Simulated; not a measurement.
## From PBE to G0W0: P (honeycomb bilayer)

Aim: the quasiparticle gap of P (honeycomb bilayer), starting from PBE.

Calculated with an electronic-structure code; PBE, then G0W0 on it, plane waves, PAW.

Most raw output is cut from this account.

## Step 1: Starting point

The cell holds 4 atoms: 4 P. Its edges and angles: a = 3.280 Å, b = 3.280 Å, c = 38.800 Å, α = 90.0°, β = 90.0°, γ = 120.0°. Regions: layer 1 (P-hc), 2 atoms (2 P); layer 2 (P-hc), 2 atoms (2 P). Vacuum lies along c.

The start is a generated structure, not a measured one. At the settings of the band run the largest force is still 0.11 eV/Å. The Coulomb interaction is cut off across the vacuum.

## Step 2: Relaxation

The structure is relaxed first.

This step: DFT, PBE-D3(BJ), plane waves, PAW; PAW set soft_1.

The input, input.yaml:

```yaml
crystal:
  lattice:
    - [3.28, 0.0, 0.0]
    - [-1.64, 2.8405633244, 0.0]
    - [0.0, 0.0, 38.8]
  atoms:
    - { symbol: P, position: [0.3333333333, 0.6666666667, 0.4574742268] }
    - { symbol: P, position: [0.6666666667, 0.3333333333, 0.4255154639] }
    - { symbol: P, position: [0.3333333333, 0.6666666667, 0.5744845361] }
    - { symbol: P, position: [0.6666666667, 0.3333333333, 0.5425257732] }
  periodic: [true, true, false]
kpoints:
  mp_grid: { grid: [9, 9, 1] }
hamiltonian:
  xc: pbe
  dispersion: d3bj
  pseudopotentials: { kind: paw, paw: { folder: soft_1 } }
scf:
  occupations: { method: fermi_dirac, width: 0.02 }
relax:
  f_tol: 0.01
  max_steps: 100
  cell: {}
```

The run is started by

```sh
> dft run input.yaml --threads 3 --pin off --max-ram 92160MiB --backend cuda --events-out ev --progress --plain --runs-dir out --devices 1 --max-vram 13GiB
```

Run time: 16 s. Hardware: 1 × NVIDIA H100 80GB HBM3 (shared by 6 runs) with 3 threads of AMD EPYC 7R13 (Zen 3), shared host; peak memory 0.95 GiB; 6.8 s of CPU time.

Step by step:

```tsv
step	energy less that of the first step (eV)	largest force component (eV/Å)	volume (Å³)
1	0.0000	0.0275	361.50
2	-0.0007	0.2815	355.19
3	-0.0104	0.0466	355.71
4	-0.0110	0.0216	356.38
5	-0.0111	0.0011	356.04
6*	-0.0111	0.0011	356.04
```

Relaxation steps marked * repeat the geometry before them on a plane-wave basis chosen anew for their cell, so energy and pressure can jump there.

The run keeps the 12 symmetry operations that it works with, so distortions that break them were not tested.

```tsv
cell as run	before	after	change
a (Å)	3.280	3.255	-0.8 %
b (Å)	3.280	3.255	-0.8 %
```

The atoms that moved most (Å, along periodic axes as changes of fractional coordinates times the final cell, across vacuum about the mean position):

```tsv
atom	dx	dy	dz	length
P1	0.000	0.000	0.090	0.090
P4	0.000	0.000	-0.090	0.090
P3	0.000	0.000	-0.085	0.085
P2	0.000	0.000	0.085	0.085
```

The relaxed structure:

```xyz
4
Lattice="3.2551 0.0000 0.0000 -1.6276 2.8190 0.0000 0.0000 0.0000 38.8000" Properties=species:S:1:pos:R:3
P     0.0000    1.8794   17.8397
P     1.6276    0.9397   16.5949
P     0.0000    1.8794   22.2051
P     1.6276    0.9397   20.9603
```

The program's warnings for this run: band table not solved further.

## Step 3: The PBE band structure

Levels along a band path and on the mesh show where this functional puts the band edges.

This step: DFT, PBE, plane waves, PAW; PAW set soft_1.

The cell differs from the one that the last finished run ended in (c 38.800 → 34.400 Å).

The input, input.yaml:

```yaml
crystal:
  lattice:
    - [3.2551426215, 0.0, 0.0]
    - [-1.6275713108, 2.8190362032, 0.0]
    - [0.0, 0.0, 34.4]
  atoms:
    - { symbol: P, position: [0.3333333333, 0.6666666667, 0.4546438761] }
    - { symbol: P, position: [0.6666666667, 0.3333333333, 0.4184564772] }
    - { symbol: P, position: [0.3333333333, 0.6666666667, 0.5815435228] }
    - { symbol: P, position: [0.6666666667, 0.3333333333, 0.5453561239] }
  periodic: [true, true, false]
kpoints:
  mp_grid: { grid: [6, 6, 1] }
  band_path:
    path:
      - [0, 0, 0]
      - [0.5, 0, 0]
      - [0.3333333333333, 0.3333333333333, 0]
      - [0, 0, 0]
    npoints: 10
hamiltonian:
  xc: pbe
  pseudopotentials: { kind: paw, paw: { folder: soft_1 } }
scf:
  occupations: { method: fermi_dirac, width: 0.02 }
  n_extra_bands: 5
output:
  eigenvalues: true
  forces: true
  stress: true
  write_density: true
  write_potential: true
  elf: true
  volumetric_format: npy
```

Wall time 9.9 s (1 × NVIDIA H100 80GB HBM3 (shared by 6 runs) with 3 threads); peak memory 0.97 GiB; 5.7 s of CPU time.

Numbers from this step:

| Property | Result |
| --- | --- |
| filled bands | 10 |
| gap | 0.9186 eV |
| valence top at | k = (0.100, 0.100, 0.000) |
| conduction bottom at | K |
| least direct gap | 1.701 eV |
| cell height | 34.4 Å |
| thickness between outer atoms | 5.610 Å |
| ionisation potential (top face) | 5.479 eV |
| electron affinity (top face) | 4.560 eV |

Over mesh and path the gap is 0.919 eV, from k = (0.100, 0.100, 0.000) to k = (0.333, 0.333, 0.000). The least direct gap found is 1.701 eV, at k = (0.250, 0.000, 0.000). On the 6×6×1 mesh alone the same run gives 0.927 eV, so that mesh misses an edge of PBE: 0.927 − 0.919 = +0.008 eV.

Electronic bands along the path, in eV, zero at the top of the highest nominally filled band:

```tsv
point	band 7	band 8	band 9	band 10	band 11	band 12	band 13	band 14
Γ	-0.78	-0.73	-0.73	-0.10	3.26	3.26	3.27	3.28
halfway	-2.17	-2.10	-1.29	-0.21	1.49	1.80	4.21	4.51
M	-3.00	-2.93	-2.46	-1.85	1.19	1.34	2.40	3.47
halfway	-3.64	-2.93	-2.39	-1.79	2.01	2.29	3.38	3.82
K	-2.84	-2.84	-2.16	-2.16	0.92	1.82	4.18	4.18
halfway	-3.49	-3.40	-1.15	-0.30	2.76	3.10	3.35	3.80
Γ	-0.78	-0.73	-0.73	-0.10	3.26	3.26	3.27	3.28
```

ELF in the ca plane at fractional y = 0.333, with atoms of P within 0.2 Å of it. It is the smooth field of the valence electrons, not physical close to the nuclei.

Ten even steps from '0' (0.00) to '9' (0.97), each cell a mean:
```
00000000136888777754310488777754321000000000
00000001368999425631001799425631000000000000
00000001479998102531002898102531000000000000
00000001368999436642101799436642100000000000
00000000135788777754310378777754431000000000
00000000001234456666641023456666764210000000
00000000000001134567761001134567876310000000
00000000001244556666640024556666764200000000
```
Columns run along c (16.0 Å, from fractional 0.26 to 0.73 of the cell), rows up along a (3.3 Å). Atoms in or near the plane, at fractional coordinates: P at (0.42, 0.67), P at (0.55, 0.67).

Valence density in the ca plane at fractional y = 0.333, with atoms of P within 0.2 Å of it. It is the smooth field of the valence electrons, not physical close to the nuclei.

Ten even steps from '0' (0.00 e/Å³) to '9' (0.72 e/Å³), each cell a mean:
```
00000000000135788642100135788642100000000000
00000000000259768631000259768631000000000000
00000000000279427631000279427631000000000000
00000000000259779631100259779631000000000000
00000000000125787642100125787642100000000000
00000000000011345554210011345554210000000000
00000000000001124554310001124554310000000000
00000000000012345554210012345554210000000000
```
Columns run along c (16.0 Å, from fractional 0.26 to 0.73 of the cell), rows up along a (3.3 Å). Atoms in or near the plane, at fractional coordinates: P at (0.42, 0.67), P at (0.55, 0.67).

## Step 4: G0W0 on the 6×6×1 mesh

G0W0 replaces the xc potential by a self-energy built once from the orbitals of the start. Levels are corrected in the window of bands that the input names, at points of the mesh.

This step: G0W0 on PBE, plane waves, PAW; PAW set soft_1.

input.yaml, the sections that differ from step 3:

```yaml
kpoints:
  mp_grid: { grid: [6, 6, 1] }
scf:
  occupations: { method: fixed }
  convergence: { dr2_threshold: 1.0e-10 }
gw:
  n_empty_bands: 512
  ecut_chi: 80.0
  qp_bands: [v2, c2]
  qp_kpoints: band_edges
  screening: { model: contour_deformation }
# crystal, hamiltonian: as in step 3
# output: removed
```

Elapsed: 20 s, on 1 × NVIDIA H100 80GB HBM3 (shared by 6 runs) with 3 threads; peak memory 1.8 GiB.

Numbers from this step:

| Property | Result |
| --- | --- |
| bands summed | 522 |
| plane waves in the screening matrix | 537 |
| q-points in the mesh | 36 |
| G0W0 gap over the corrected points | 1.814 eV |
| k of the valence top | 0, 0.1667, 0 |
| k of the conduction bottom | 0.3333, 0.3333, 0 |
| starting gap on the mesh | 0.9275 eV |
| Z at the valence top | 0.7352 |
| Z at the conduction bottom | 0.7552 |
| least direct G0W0 gap over the corrected points | 2.868 eV |

Over 6 of 7 irreducible mesh points the G0W0 gap is 1.814 eV, from k = (0.000, 0.167, 0.000) to k = (0.333, 0.333, 0.000). The PBE gap of this run on the mesh is 0.928 eV. The two states that bound the G0W0 gap lie that far apart at the start, so the correction of the gap is 1.814 − 0.928 = +0.886 eV.

Labels follow the order of the start: v1 is the top filled band, c1 the lowest empty one; levels that stay degenerate share a row, the window can cut a multiplet, doubted levels are not marked in this list, bands outside the window were not corrected, and the list may be a part of the corrected levels. Levels before and after the correction, in eV, zero at the valence-band top of each column:

```tsv
	conduction bottom	valence top
Kohn-Sham	0.93	0.00
G0W0	1.81	0.00
```

```tsv
	level	occupation	energy (eV)
Kohn-Sham	(0 0.167 0) v2	2	-1.523
Kohn-Sham	(0 0.167 0) v1	2	0.000
Kohn-Sham	(0 0.167 0) c1	0	2.236
Kohn-Sham	(0 0.167 0) c2	0	2.360
Kohn-Sham	(0.333 0.333 0) v2-v1	2	-2.154
Kohn-Sham	(0.333 0.333 0) c1	0	0.928
Kohn-Sham	(0.333 0.333 0) c2	0	1.831
G0W0	(0 0.167 0) v2	2	-1.398
G0W0	(0 0.167 0) v1	2	0.000
G0W0	(0 0.167 0) c1	0	3.321
G0W0	(0 0.167 0) c2	0	3.449
G0W0	(0.333 0.333 0) v2-v1	2	-2.132
G0W0	(0.333 0.333 0) c1	0	1.814
G0W0	(0.333 0.333 0) c2	0	2.804
```

The parts of the quasiparticle energy for the two states that bound the G0W0 gap, in eV on the run's own scale (QP = start + Σx + Σc − Vxc, with Σc at the quasiparticle energy):

```tsv
edge	k	band	start	Σx	Σc	Vxc	Z	QP
valence top	(0.000, 0.167, 0.000)	10	−5.487	−14.931	1.258	−13.145	0.735	−6.016
conduction bottom	(0.333, 0.333, 0.000)	11	−4.560	−7.114	−3.394	−10.866	0.755	−4.202
```

## Step 5: Side by side

Each gap is the least one over the points named; times are wall times on shared hosts, not benchmarks. A G0W0 time includes the run's own self-consistent start. Rows marked * are further runs, not shown as steps, whose inputs differ from the G0W0 step on the same start in the columns given; solver thresholds can differ too.

```tsv
level	mesh	files, cutoff	bands summed, screening	points	gap (eV)	valence top	conduction bottom	least direct gap (eV)	time
PBE	6×6×1	soft_1 PAW, 420 eV	-	mesh and path	0.919	(0.100, 0.100, 0.000)	(0.333, 0.333, 0.000)	1.701	9.9 s
G0W0@PBE*	6×6×1	soft_1 PAW, 420 eV	219, 44 eV	6 of 7 irreducible mesh points	1.683	(0.000, 0.167, 0.000)	(0.333, 0.333, 0.000)	2.789	15 s
G0W0@PBE	6×6×1	soft_1 PAW, 420 eV	522, 80 eV	6 of 7 irreducible mesh points	1.814	(0.000, 0.167, 0.000)	(0.333, 0.333, 0.000)	2.868	20 s
```

## Step 6: Results

* PBE gap over mesh and path: 0.919 eV, from k = (0.100, 0.100, 0.000) to k = (0.333, 0.333, 0.000)
* G0W0@PBE gap over 6 of 7 irreducible mesh points: 1.814 eV, from k = (0.000, 0.167, 0.000) to k = (0.333, 0.333, 0.000)
* GW settings: 6×6×1 mesh, 512 empty bands, screening to 80 eV, PAW set soft_1 files
* known limits: finite bands, screening cutoff and k mesh; no spin-orbit coupling in G0W0

Over 6 of 7 irreducible mesh points the G0W0 gap is 1.814 eV, from k = (0.000, 0.167, 0.000) to k = (0.333, 0.333, 0.000). The PBE gap of this run on the mesh is 0.928 eV. The two states that bound the G0W0 gap lie that far apart at the start, so the correction of the gap is 1.814 − 0.928 = +0.886 eV. The valence state moves by −6.016 − (−5.487) = −0.529 eV and the conduction state by −4.202 − (−4.560) = +0.358 eV, on the run's own scale; with 219 bands the edge states move by −0.234 and +0.522 eV, so the split between the edges depends on the bands and cutoff. Over mesh and path, PBE puts the valence top at k = (0.100, 0.100, 0.000), where no G0W0 correction was computed. The G0W0 gap over the whole zone is therefore not known from this run; at its settings it can only be equal to or under the 1.814 eV found, and no correction is carried over from another point. For the start itself the gap is 0.919 eV over mesh and path and 0.928 eV on the mesh of the G0W0 run. From 219 bands and 44 eV to 522 bands and 80 eV the gap moves by 1.814 − 1.683 = +0.131 eV; bands and screening cutoff rise together, so their parts are not told apart. Two runs can't test a law of convergence, so the limit is not known. The G0W0 runs are scalar-relativistic. No pair of G0W0 runs that differ in the mesh alone is shown (6×6×1 is a supercell whose nearest images lie 20 Å apart), so the error from the mesh is not known here. G0W0 is shown with one set of atomic data (soft_1 PAW), so the error from the files is not known here.

[Paths, hosts, dates, memory and timing lines, banners, echoed tables and standing remarks are left out of the program output.]

[Logs are printed without paths, hosts, clocks, repeated set-up lines and the standing remarks that a program may print on its own settings, such as how far it seeks lower states.]

[Runs of the session that timed out or met a known fault of the program may be left out.]

[Cells called generated may have been cut or substituted from an entry of the Crystallography Open Database or the Materials Project.]

[Hosts, paths, dates, database ids (printed as entryN), source tags and the programs' standing remarks are cut or masked in the printed files.]
